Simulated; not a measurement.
Computed results, one entry a study.

Lattice dynamics of Y2CF2 monolayer. The cell holds 5 atoms: 1 C, 2 Y and 2 F. Cell: a = 3.534 Å, b = 3.534 Å, c = 33.200 Å, α = 90.0°, β = 90.0°, γ = 120.0°. Vacuum lies along c. The calculation used DFT PBEsol, scalar-relativistic, plane waves, PAW, with cutoff 420 eV, 12×12×1 k-mesh, 4×4×1 q-mesh, fixed occupations in one of its runs. The space group (within 0.01 Å) is P-3m1. The area per atom is 2.16 Å² and the gap on the k-mesh is 1.06 eV. The highest optical mode at the zone centre (no LO-TO term) is 611 cm⁻¹, the lowest optical zone-centre mode is 124 cm⁻¹ and the largest Born charge (third of the trace) is -3.70 e. The lowest mode on the q mesh (acoustic modes at Γ apart) is 76.8 cm⁻¹. The highest frequency on the path or at a solved wavevector is 611 cm⁻¹. The zero-point energy per atom is 49.2 meV, the heat capacity at 300 K is 21.5 J/(mol atoms K) and the vibrational entropy at 300 K is 23.9 J/(mol atoms K). The imaginary modes on the 4×4×1 q mesh are none. It took 2 runs, 17 min in all on 8 threads of Arm Neoverse V2, shared host (the runs of this entry). The structure is a minimum as far as tested: no mode is imaginary at the 4 irreducible wavevectors of the 4×4×1 mesh, and the softest away from the acoustic zeros lies at 77 cm⁻¹. Without the field, the optical modes at Γ span 124 to 611 cm⁻¹. Values taken over the cell's volume include its vacuum. The program's warnings: phonon interpolation lacks quadrupole term and symmetry narrowed by fft grid. In a sheet or slab the interpolated bending branch near Γ is rough, since the rotational sum rule isn't imposed. The starting cell was built on a prototype and not taken from a measurement. These are harmonic frequencies at zero temperature: anharmonic shifts, linewidths and thermal expansion are left out.

```xyz
5
Lattice="3.5341 0.0000 0.0000 -1.7671 3.0607 0.0000 0.0000 0.0000 33.2000" Properties=species:S:1:pos:R:3
C     0.0000    0.0000   10.0000
Y     0.0000    2.0404   11.3646
Y     1.7671    1.0202    8.6354
F     1.7671    1.0202   12.5150
F     0.0000    2.0404    7.4850
```

[Logs are printed without paths, hosts, clocks, repeated set-up lines and the standing remarks that a program may print on its own settings, such as how far it seeks lower states.]

[Hosts, paths, dates, database ids (printed as entryN), source tags and the programs' standing remarks are cut or masked in the printed files.]
